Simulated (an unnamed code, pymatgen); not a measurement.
## Ca3Fe, a series: strain component zz

Space group P6_3/mmc (no. 194), a = 7.0478 Å, c = 5.3179 Å.

| site | atom | x | y | z |
| --- | --- | --- | --- | --- |
| 2c | Fe | 2/3 | 1/3 | 3/4 |
| 6h | Ca | 0.6441 | 0.8220 | 3/4 |

A made-up structure: cell and coordinates come from a PBEsol relaxation of a made-up starting structure.

The pattern is calculated, not measured: kinematic powder X-ray diffraction, neutral independent atoms without anomalous dispersion, Lorentz-polarisation factor of an unpolarised beam without monochromator (pymatgen; isotropic B of 0.57 Å² (Fe) and 0.65 Å² (Ca)).

Radiation: Fe Kα (mean) X-rays, λ = 1.93735 Å; lines of intensity 1 or more. The frame has x along a, y in the ab plane and z along c*. The series: strain component zz, fractional coordinates held.

Lines within 0.002° are merged and each list is scaled to its strongest, cut at its first lines and, in the strained lists, at 1. Unstrained pattern:

```tsv
2θ (°)	d (Å)	I	hkl
18.264	6.1036	6.1	100
31.911	3.5239	1.6	110
37.013	3.0518	25.8	200
42.730	2.6590	23.2	002
42.934	2.6469	100.0	201
46.828	2.4377	1.1	102
54.478	2.1164	2.9	211
57.787	2.0048	13.0	202
61.297	1.9002	1.6	301
66.703	1.7619	15.4	220
78.389	1.5328	14.8	203
78.814	1.5259	2.2	400
```

Strain +0.003: cell a = 7.0478 Å, b = 7.0478 Å, c = 5.3339 Å, α = 90.00°, β = 90.00°, γ = 120.00°; space group P6_3/mmc.

```csv
2θ (°),I,hkl
18.264,6.1,100
31.911,1.6,110
37.013,25.8,200
42.595,23.4,002
42.901,100.0,201
46.703,1.1,102
54.450,2.9,211
57.680,13.1,202
61.272,1.6,301
66.703,15.3,220
78.180,14.8,203
78.814,2.2,400
```

Strain +0.015: cell a = 7.0478 Å, b = 7.0478 Å, c = 5.3977 Å, α = 90.00°, β = 90.00°, γ = 120.00°; space group P6_3/mmc.

```
2θ (°)      I  hkl
18.264    6.0  100
31.911    1.5  110
37.013   25.5  200
42.068   24.0  002
42.770  100.0  201
46.213    1.1  102
54.341    2.9  211
57.258   13.3  202
61.170    1.6  301
66.703   15.2  220
77.362   15.2  203
78.814    2.2  400
```

At strain +0.015, 201 at 42.934° moves to 42.770°; 200 at 37.013° hardly moves; 002 at 42.730° moves to 42.068°; 220 at 66.703° hardly moves. The space group is kept, so lines move without splitting. A line shifts by Δ(2θ) = −2 tan θ Δd/d, more at high angle for equal Δd/d.

**Question.** Another member of the series gives these lines. What strain (same component and sign)?

| 2θ (°) | I |
| --- | --- |
| 18.264 | 6.0 |
| 31.911 | 1.5 |
| 37.013 | 25.7 |
| 42.374 | 23.6 |
| 42.846 | 100.0 |
| 46.497 | 1.1 |
| 54.404 | 2.9 |
| 57.503 | 13.2 |
| 61.229 | 1.6 |
| 66.703 | 15.3 |
| 77.836 | 15.0 |
| 78.814 | 2.2 |

The line 203 stands at 78.180° for +0.003 and 77.362° for +0.015. Here it is at 77.836°, which interpolates to +0.0080. Strain +0.008; cell a = 7.0478 Å, b = 7.0478 Å, c = 5.3605 Å, α = 90.00°, β = 90.00°, γ = 120.00°.

Measured cost of this study's runs, whether or not they are used above (Ca3Fe), all on 4 threads of Arm Neoverse V2, shared host:

| program | run | level | atoms | k-mesh | cutoff | runs | wall time |
| --- | --- | --- | --- | --- | --- | --- | --- |
| pymatgen | X-ray powder pattern | – | – | – | – | 3 | 1.1 s each |
| unnamed code | cell relaxation | PBEsol, spin-polarised | 8 | 5×5×5 | 420 eV | 1 | 53 s |

[Logs are printed without paths, hosts, clocks, repeated set-up lines and the standing remarks that a program may print on its own settings, such as how far it seeks lower states.]

[A formula made up here can match a known compound.]
